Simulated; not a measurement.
# CrCl3 monolayer in a perpendicular field

What dipole does a perpendicular field induce in the CrCl3 monolayer, and does the gap follow? A positive field points along +c.

Calculated with an electronic-structure code; plane-wave DFT, PBE-D3(BJ), built-in PAW (set soft_1); PAW set soft_1.

Most raw output is cut from this account.

## (1) Set-up

The cell holds 8 atoms: 6 Cl and 2 Cr. Its edges and angles: a = 5.982 Å, b = 5.982 Å, c = 36.428 Å, α = 90.0°, β = 90.0°, γ = 120.0°. Vacuum lies along c.

## (2) Relaxation

The starting cell is a guess, so the in-plane lattice and the atoms are relaxed first, with the slab cut off from its images along the normal.

Contents of input.yaml:

```yaml
crystal:
  lattice:
    - [5.98175, 0.0, 0.0]
    - [-2.990875, 5.1803474591, 0.0]
    - [0.0, 0.0, 36.427678001]
  atoms:
    - { symbol: Cl, position: [0.64, 0.0, 0.4625603641] }
    - { symbol: Cl, position: [0.0, 0.64, 0.4625603641] }
    - { symbol: Cl, position: [0.36, 0.36, 0.4625603641] }
    - { symbol: Cr, position: [0.3333333333, 0.6666666667, 0.5], spin: 3.0 }
    - { symbol: Cr, position: [0.6666666667, 0.3333333333, 0.5], spin: 3.0 }
    - { symbol: Cl, position: [0.36, 0.0, 0.5374396359] }
    - { symbol: Cl, position: [0.0, 0.36, 0.5374396359] }
    - { symbol: Cl, position: [0.64, 0.64, 0.5374396359] }
  periodic: [true, true, false]
magnetization:
  spin_polarized: true
kpoints:
  mp_grid: { grid: [6, 6, 1] }
hamiltonian:
  xc: pbe
  dispersion: d3bj
  pseudopotentials: { kind: paw, paw: { folder: soft_1 } }
scf:
  occupations: { method: fermi_dirac, width: 0.05 }
  convergence: { dr2_threshold: 1.0e-09 }
relax:
  f_tol: 0.004
  max_steps: 90
  cell: {}
output:
  write_potential: true
  write_density: true
  volumetric_format: npy
```

Run with:

```console
$ dft run input.yaml --threads 4 --pin off --max-ram 6144MiB --backend cpu --events-out ev --progress --plain --runs-dir out
```

Wall time 91 s (4 threads of Arm Neoverse V1, shared host); peak memory 2 GiB; 5.9 min of CPU time.

Relaxation path:

```csv
step,energy less that of the first step (eV),largest force component (eV/Å),volume (Å³)
1,0.0000,0.1553,1128.80
2,-0.0155,0.0452,1127.62
3,-0.0182,0.0080,1125.02
4,-0.0185,0.0027,1122.92
5*,-0.0184,0.0027,1122.92
```

Relaxation steps marked * repeat the geometry before them on a plane-wave basis chosen anew for their cell, so energy and pressure can jump there.

Forces are held to the 12 operations that the run works with; a distortion that breaks them can't arise in this run.

```csv
cell as run,before,after,change
a (Å),5.982,5.966,-0.3 %
b (Å),5.982,5.966,-0.3 %
```

The atoms that moved most (Å, along periodic axes as changes of fractional coordinates times the final cell, across vacuum about the mean position):

```csv
atom,dx,dy,dz,length
Cl8,0.016,0.027,-0.027,0.041
Cl6,-0.032,0.000,-0.027,0.041
Cl7,0.016,-0.027,-0.027,0.041
Cl2,-0.016,0.027,0.027,0.041
Cl1,0.032,0.000,0.027,0.041
Cl3,-0.016,-0.027,0.027,0.041
```

Numbers from this step:

* total moment: 6.000 μB
* site moments: -0.006989, -0.006989, -0.006989, 2.644, 2.644, -0.006989, -0.006989, -0.006989 μB
* gap on the k-mesh: 1.858 eV

Site moment by atom:

```csv
atom,site moment (μB)
Cl1,-0.01
Cl2,-0.01
Cl3,-0.01
Cr4,2.64
Cr5,2.64
Cl6,-0.01
Cl7,-0.01
Cl8,-0.01
```

The lattice constant a goes from 5.982 to 5.966 Å.

## (3) Atoms held, field 0

A sawtooth potential applies the field, turning back in the middle of the vacuum. With the dipole correction the typed value is the field outside the slab. The induced dipole is small, so the SCF threshold is tight.

The cell differs from the one that the last finished run ended in (c 36.428 → 20.674 Å).

Contents of input.yaml:

```yaml
crystal:
  lattice:
    - [5.9661498588, 0.0, 0.0]
    - [-2.9830749294, 5.1668373405, 0.0]
    - [0.0, 0.0, 20.6741871481]
  atoms:
    - { symbol: Cl, position: [0.6452839562, 0.0, 0.4353254585], spin: -0.01 }
    - { symbol: Cl, position: [0.0, 0.6452839562, 0.4353254585], spin: -0.01 }
    - { symbol: Cl, position: [0.3547160438, 0.3547160438, 0.4353254585], spin: -0.01 }
    - { symbol: Cr, position: [0.3333333333, 0.6666666667, 0.5], spin: 2.64 }
    - { symbol: Cr, position: [0.6666666667, 0.3333333333, 0.5], spin: 2.64 }
    - { symbol: Cl, position: [0.3547160438, 0.0, 0.5646745415], spin: -0.01 }
    - { symbol: Cl, position: [0.0, 0.3547160438, 0.5646745415], spin: -0.01 }
    - { symbol: Cl, position: [0.6452839562, 0.6452839562, 0.5646745415], spin: -0.01 }
magnetization:
  spin_polarized: true
kpoints:
  mp_grid: { grid: [12, 12, 1] }
  band_path:
    path: [[0, 0, 0], [0.5, 0, 0], [0.33333333, 0.33333333, 0], [0, 0, 0]]
    npoints: 16
hamiltonian:
  xc: pbe
  dispersion: d3bj
  pseudopotentials: { kind: paw, paw: { folder: soft_1 } }
scf:
  occupations: { method: fermi_dirac, width: 0.02585 }
  convergence: { dr2_threshold: 1.0e-10 }
efield:
  axis: 3
  dipole_correction: true
  ramp_position: 0.97
  ramp_width: 0.06
  amplitude: 0
output:
  dos: { projected: true, e_range: [-6, 5] }
  write_potential: true
  write_density: true
  volumetric_format: npy
  elf: true
```

Run time: 85 s. Hardware: 4 threads; peak memory 1.8 GiB.

Numbers from this step:

- gap on the k-mesh: 1.853 eV
- dipole along the normal: 4.13e-7 e·Å
- gap along the path: 1.851 eV
- ionisation energy, upper face: 6.643 eV
- electron affinity, upper face: 4.793 eV
- gap, the smaller of path and mesh: 1.851 eV

Running mean over a fixed 2.7 Å (it still follows the layers) of the planar mean; the ramp of the sawtooth is left out. Electron's electrostatic potential energy less the Fermi level against z:

```csv
z (Å),electron's electrostatic potential energy less the Fermi level (eV)
3.0,5.73
3.5,5.73
4.0,5.73
4.5,5.73
5.0,5.73
5.5,5.73
6.0,5.72
6.5,5.63
7.0,5.16
7.5,3.55
8.0,1.44
8.5,-0.378
9.0,-2.03
9.5,-3.51
10.0,-4.30
10.5,-4.40
11.0,-3.89
11.5,-2.58
12.0,-0.953
12.5,0.758
13.0,2.82
13.5,4.74
14.0,5.55
14.5,5.70
15.0,5.73
15.5,5.73
16.0,5.73
16.5,5.73
17.0,5.73
17.5,5.73
```

The density of states has structure finer than the step of the table below, so its rows give means over 0.25 eV, whole bins alone (the curve runs from -6 to 2.93 eV). Peaks (eV: height): total -4.730: 25.9, -4.400: 37.1, 1.000: 58.7, 1.060: 23.6, 1.830: 24.9, 2.240: 25.0, 2.410: 32.3; up -5.120: 18.0, -4.730: 21.5, -2.750: 14.7, -1.400: 21.2, -1.070: 15.3, 1.000: 58.7, 1.060: 23.6; down -5.720: 18.3, -4.900: 17.8, -4.400: 34.0, 1.220: 20.0, 1.830: 24.9, 2.240: 25.0, 2.410: 32.3.

The density of states by energy, zero at the Fermi level of the run, which the smearing sets inside the gap; means over each step; values in states/eV a cell:

```csv
energy (eV),total,up,down
-5.75,3.72,0.797,2.92
-5.50,4.90,4.04,0.860
-5.25,9.00,5.20,3.81
-5.00,13.3,6.65,6.68
-4.75,13.0,7.55,5.48
-4.50,12.8,4.99,7.83
-4.25,6.96,2.54,4.43
-4.00,7.15,3.62,3.53
-3.75,7.35,3.66,3.69
-3.50,8.02,3.74,4.28
-3.25,9.73,4.89,4.85
-3.00,10.9,5.30,5.60
-2.75,11.5,5.85,5.65
-2.50,11.2,6.39,4.80
-2.25,7.46,1.83,5.63
-2.00,0.0481,0,0.0481
-1.75,1.69,1.69,0
-1.50,6.05,6.05,0
-1.25,6.14,6.14,0
-1.00,7.11,7.11,0
-0.75,0,0,0
-0.50,0,0,0
-0.25,0,0,0
0.00,0,0,0
0.25,0,0,0
0.50,0,0,0
0.75,0,0,0
1.00,15.4,15.4,0
1.25,9.85,2.85,7.00
1.50,7.36,0,7.36
1.75,9.50,0,9.50
2.00,0.00827,0,0.00827
2.25,9.01,0,9.01
2.50,5.71,0,5.71
2.75,0,0,0
```

Projected DOS per atom over height of the atomic layer and energy from the Fermi level. Layers: Cl3 Cr2 Cl3 from below.

Ten even steps from '_' (0.00 states/eV) to '@' (4.31 states/eV), each cell a mean:
```
______
..##..
__==__
__**__
..@@..
______
______
______
______
__++__
__==__
__::__
..__..
==..==
--__--
--..--
::..::
......
------
==::==
......
..__..
```
Columns: height of the atomic layer (Å) from 9 to 11.7; rows upwards: energy from the Fermi level (eV) from -5.96 to 2.86.

Projected DOS per atom, spin up over height of the atomic layer and energy from the Fermi level. Layers: Cl3 Cr2 Cl3 from below.

Ten even steps from '0' (0.00 states/eV) to '9' (2.87 states/eV), each cell a mean:
```
000
000
000
000
292
000
000
000
000
171
070
030
000
313
202
212
111
000
232
323
111
101
```
Columns: height of the atomic layer (Å) from 9 to 11.7; rows upwards: energy from the Fermi level (eV) from -5.96 to 2.86.

Projected DOS per atom, spin down over height of the atomic layer and energy from the Fermi level. Layers: Cl3 Cr2 Cl3 from below.

Values in states/eV, 22 rows by 3 columns, each cell a mean:
```
0.00 0.00 0.00
0.46 3.43 0.46
0.09 2.15 0.09
0.11 2.91 0.11
0.05 1.44 0.05
0.00 0.00 0.00
0.00 0.00 0.00
0.00 0.00 0.00
0.00 0.00 0.00
0.00 0.00 0.00
0.00 0.00 0.00
0.00 0.00 0.00
0.61 0.05 0.61
0.95 0.10 0.95
0.86 0.15 0.86
0.68 0.17 0.68
0.55 0.25 0.55
0.53 0.46 0.53
0.90 0.45 0.90
0.92 0.27 0.92
0.34 0.14 0.34
0.28 0.15 0.28
```
Columns: height of the atomic layer (Å) from 9 to 11.7; rows upwards: energy from the Fermi level (eV) from -5.96 to 2.86.

Deep bands are left out, so band numbers here count from the lowest band kept and differ from the log's. The electronic bands at the labelled points (eV, zero at the Fermi level of the run, which the smearing sets inside the gap; # counts the bands kept):

```csv
point,up #24,up #25,up #26,up #27,down #19,down #20,down #21,down #22
Γ,-1.09,0.98,0.98,1.20,1.40,1.40,1.48,1.52
halfway,-0.99,0.98,1.00,1.04,1.28,1.38,1.50,1.67
M,-0.91,0.95,1.02,1.05,1.17,1.23,1.54,1.62
halfway,-0.96,0.96,1.00,1.04,1.20,1.21,1.53,1.56
K,-1.04,0.96,1.02,1.02,1.21,1.21,1.45,1.57
halfway,-1.00,0.95,1.02,1.03,1.29,1.32,1.51,1.63
Γ,-1.09,0.98,0.98,1.20,1.40,1.40,1.48,1.52
```

Spin density in the ca plane at fractional y = 0.333, with atoms of Cl and Cr within 0.2 Å of it.

Ten even steps from '0' (0.0 e/Å³) to '9' (3.4 e/Å³), each cell a mean:
```
00000000000000000000000000000000000000000000
00000000000000000000000000000000000000000000
00000000000000000000000000000000000000000000
00000000000000000000000230000000000000000000
00000000000000000000001594100000000000000000
00000000000000000000001596100000000000000000
00000000000000000000000132000000000000000000
00000000000000000000000000000000000000000000
00000000000000000000000000000000000000000000
00000000000000000000000000000000000000000000
00000000000000000000000000000000000000000000
00000000000000000000000000000000000000000000
00000000000000000000000000000000000000000000
00000000000000000000000000000000000000000000
00000000000000000000000000000000000000000000
00000000000000000000000000000000000000000000
```
Columns run along c (16.0 Å, from fractional 0.08 to 0.85 of the cell), rows up along a (6.0 Å). Atoms in or near the plane, at fractional coordinates: Cl at (0.44, 0.35), Cr at (0.50, 0.67), Cl at (0.56, 0.00).

Electrostatic potential energy in the ca plane at fractional y = 0.333, with atoms of Cl and Cr within 0.2 Å of it. With pseudopotentials it is smooth inside the atoms' cores, unlike the true potential.

Values in eV, 9 rows by 16 columns, each cell a mean:
```
  3   3   3   3   3   3   3   2   0 -19 -33  -1   3   3   3   3
  3   3   3   3   3   3   2   0 -14 -13  -6   2   3   3   3   3
  3   3   3   3   3   3   2  -3 -31 -27  -1   3   3   3   3   3
  3   3   3   3   3   3   2  -2 -30 -24   0   3   3   3   3   3
  3   3   3   3   3   3   0 -17 -10  -5   1   3   3   3   3   3
  3   3   3   3   3   3  -8 -37 -14   1   2   3   3   3   3   3
  3   3   3   3   3   3  -4 -32  -8   1   2   3   3   3   3   3
  3   3   3   3   3   3   2  -2   0  -3  -8   2   3   3   3   3
  3   3   3   3   3   3   3   2   1 -19 -34  -1   3   3   3   3
```
Columns run along c (16.0 Å, from fractional 0.08 to 0.85 of the cell; values clipped at the 3rd and 97th percentile), rows up along a (6.0 Å). Atoms in or near the plane, at fractional coordinates: Cl at (0.44, 0.35), Cr at (0.50, 0.67), Cl at (0.56, 0.00).

ELF in the ca plane at fractional y = 0.333, with atoms of Cl and Cr within 0.2 Å of it. It is the smooth field of the valence electrons, not physical close to the nuclei.

Ten even steps from '0' (0.00) to '9' (0.89), each cell a mean:
```
00000000000000000000000048965998631000000000
00000000000000000000000126999997520000000000
00000000000000000000011222588874200000000000
00000000000000000000012563234321000000000000
00000000000000000000015897411000000000000000
00000000000000000000115898510000000000000000
00000000000000000012322466210000000000000000
00000000000000002467884122110000000000000000
00000000000000024799999521000000000000000000
00000000000000136899569830000000000000000000
00000000000000136998459840000000000000000000
00000000000000025899889730000000000000000000
00000000000000013689998511355431000000000000
00000000000000000245664114899875200000000000
00000000000000000000110037998997520000000000
00000000000000000000000048955998631000000000
```
Columns run along c (16.0 Å, from fractional 0.08 to 0.85 of the cell), rows up along a (6.0 Å). Atoms in or near the plane, at fractional coordinates: Cl at (0.44, 0.35), Cr at (0.50, 0.67), Cl at (0.56, 0.00).

The gap is 1.85 eV, with the valence edge 6.64 eV and the conduction edge 4.79 eV under the upper vacuum level.

## (4) Single point, field 0.1 V/Å

input.yaml, as its differences from that of step 3:

```diff
@@ -31,7 +31,6 @@
   dipole_correction: true
-  ramp_position: 0.97
-  ramp_width: 0.06
-  amplitude: 0
+  ramp_position: 0.9381
+  ramp_width: 0.1238
+  amplitude: 0.1
 output:
-  dos: { projected: true, e_range: [-6, 5] }
   write_potential: true
@@ -39,2 +38 @@
   volumetric_format: npy
-  elf: true
```

It took 90 s on 4 threads; peak memory 1.8 GiB.

The dipole is 0.0695 e·Å, and the gap 1.850 eV.

## (5) Atoms held, field -0.1 V/Å

input.yaml, as its differences from that of step 4:

```diff
@@ -33,3 +33,3 @@
   ramp_width: 0.1238
-  amplitude: 0.1
+  amplitude: -0.1
 output:
```

Wall time 90 s (4 threads); peak memory 1.8 GiB.

The dipole is -0.0695 e·Å, and the gap 1.850 eV.

## (6) Response, atoms held

This step: plane-wave DFT, PBE-D3(BJ), built-in PAW (set soft_1); response to a field along the normal, atoms held; PAW set soft_1.

The dipoles give the slope, and the difference of two potentials shows where the field is screened.

Numbers from this step:

| Item | Value |
| --- | --- |
| equivalent conductor thickness p/(ε₀AE) | 4.081 Å |
| distance between the outer atoms | 2.674 Å |

Table of dipole of the cell by applied field:

```csv
applied field (V/Å),dipole of the cell (e·Å)
-0.1000,-0.0695
0.0000,4.1e-7
0.1000,0.0695
```

The total moment stays at 6 μB for applied field from -0.1 to 0.1 V/Å.

Local field over the applied field, running mean. From the potentials at -0.1 and 0.1 V/Å; running mean over 2.5 Å. The local field over applied field by z:

```csv
z (Å),local field over applied field
4.02,1.000
4.45,1.000
4.88,0.999
5.31,0.997
5.74,0.992
6.17,0.977
6.60,0.941
7.03,0.865
7.47,0.746
7.90,0.602
8.33,0.450
8.76,0.318
9.19,0.222
9.62,0.164
10.05,0.135
10.62,0.135
11.05,0.164
11.49,0.222
11.92,0.318
12.35,0.450
12.78,0.602
13.21,0.746
13.64,0.865
14.07,0.941
14.50,0.977
14.93,0.992
15.36,0.997
15.79,0.999
16.22,1.000
16.65,1.000
```

Electrons, planar mean, per unit field. Induced electron density against z:

```csv
z (Å),induced electron density (e/Å³ per V/Å)
4.02,3.4e-7
4.45,1.1e-6
4.88,3.3e-6
5.31,1.1e-5
5.74,3.2e-5
6.17,9.5e-5
6.60,2.7e-4
7.03,7.0e-4
7.47,0.00166
7.90,0.00318
8.33,0.00346
8.76,0.00173
9.19,8.1e-4
9.62,-9.4e-4
10.05,-7.4e-4
10.62,7.4e-4
11.05,9.4e-4
11.49,-8.1e-4
11.92,-0.00173
12.35,-0.00346
12.78,-0.00318
13.21,-0.00166
13.64,-7.0e-4
14.07,-2.7e-4
14.50,-9.5e-5
14.93,-3.2e-5
15.36,-1.1e-5
15.79,-3.3e-6
16.22,-1.1e-6
16.65,-3.4e-7
```

By hand: between -0.1 and 0.1 V/Å the dipole changes by 0.1390 e·Å, a slope of 0.6952 e·Å²/V. A perfect conductor of thickness t has p = ε₀AEt, so t = 180.95 × 0.6952 / 30.826 = 4.08 Å (e/ε₀ = 180.95 V·Å, A in Å²).

The induced dipole is that of a conductor 4.08 Å thick.

## (7) What came out

| Property | Result |
| --- | --- |
| gap without field | 1.85 eV |
| ionisation energy, upper face | 6.64 eV |
| electron affinity, upper face | 4.79 eV |
| equivalent conductor thickness, atoms held | 4.08 Å |

What this shows: The induced dipole equals that of a perfect conductor 4.08 Å thick, while the outer atoms lie 2.67 Å apart; an out-of-plane ε follows only once a thickness t is chosen, by 1 − 1/ε = 4.08 Å / t. The gap stays within 0.01 eV of 1.85 eV over the fields run, up to 0.1 V/Å in size. Semilocal functionals give gaps that are too small, and excitons are not included. The magnetic order is the one reached from the typed start; other orders were not compared.

[Logs are printed without paths, hosts, clocks, repeated set-up lines and the standing remarks that a program may print on its own settings, such as how far it seeks lower states.]

[Hosts, paths, dates, database ids (printed as entryN), source tags and the programs' standing remarks are cut or masked in the printed files.]

[Maps of the electrostatic potential energy from the program leave out the sawtooth potential of an applied field or a dipole correction, so their vacuum need not be flat; planar profiles and work functions include it.]

[The density of states shown here was stored with 400 of the rows of the run's finer table, so its peaks can read low, often by over a quarter, or be missed, and its means over a window can be off by a tenth or more.]
